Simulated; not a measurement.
# 2H-MoOSe monolayer: dipole of the cell against applied field, fitted and tested on a withheld row

System: 2H-MoOSe monolayer, 1 Se, 1 Mo and 1 O in the cell. Cell as run: a = 3.046, b = 3.046, c = 20.889 Å, angles 90.0, 90.0, 120.0°, 3 atoms. From the study “2H-MoOSe monolayer in a perpendicular field”.

Method: plane-wave DFT, PBE-D3(BJ), built-in PAW; response to a field along the normal, atoms held. Semilocal functionals give gaps that are too small, and excitons are not included. The field series itself is without spin-orbit coupling.

Results; the value marked ? is withheld:

```csv
applied field (V/Å),dipole of the cell (e·Å)
-0.25,?
-0.03,-0.1104
0,-0.1043
0.03,-0.0983
0.15,-0.0739
0.25,-0.0536
```

Choose a law, fit it, and give the withheld dipole of the cell (applied field = -0.25 V/Å).

**Law.** In a weak field the induced dipole is proportional to the field, so the points should lie on a straight line whose intercept is the permanent dipole. In symbols, p = c0 + c1 F, with dipole of the cell in e·Å.

**Fit.** Least squares on 5 rows: the means are 0.08 for F and -0.0881 for the value; the sums about the means are Sxx = 0.0548 and Sxy = 0.011118. So c1 = Sxy/Sxx = 0.202883 and c0 = -0.0881 − c1 × 0.08 = -0.104331.

```csv
applied field (V/Å),computed,fit,computed − fit
-0.03,-0.1104,-0.11042,0.00002
0,-0.1043,-0.10433,0.00003
0.03,-0.0983,-0.09824,-0.00006
0.15,-0.0739,-0.07390,0.00000
0.25,-0.0536,-0.05361,0.00001
```

The slope, 0.203 e Å²/V, is the response of the cell; times 14.40 eV Å it is a polarisability volume α of 2.92 Å³. Over the cell's area of 8.037 Å², 4πα/A = 4.57 Å, which in a slab model is d (1 − 1/ε).

**Prediction.** At applied field = -0.25 V/Å the law predicts -0.15505 e·Å. The computed value is -0.1548 e·Å, 0.00025 above the prediction (0.2 % of it). The row lies beyond the fitted rows, so this is an extrapolation. The miss is 8.4 times the rms residual of the fit, 0.00003.

Wall times in the study that this comes from, which may hold more runs than are used here (PBE-D3(BJ), MoSeO, 3 atoms, k-mesh 18×18×1, cutoff 420 eV), all on 2 threads of Arm Neoverse N1, shared host:

| run | runs | wall time |
| --- | --- | --- |
| SCF, bands and DOS | 2 | 64 s each |
| SCF and bands | 4 | 43 to 51 s each |

[Logs are printed without paths, hosts, clocks, repeated set-up lines and the standing remarks that a program may print on its own settings, such as how far it seeks lower states.]

[Hosts, paths, dates, database ids (printed as entryN), source tags and the programs' standing remarks are cut or masked in the printed files.]

[Maps of the electrostatic potential energy from the program leave out the sawtooth potential of an applied field or a dipole correction, so their vacuum need not be flat; planar profiles and work functions include it.]
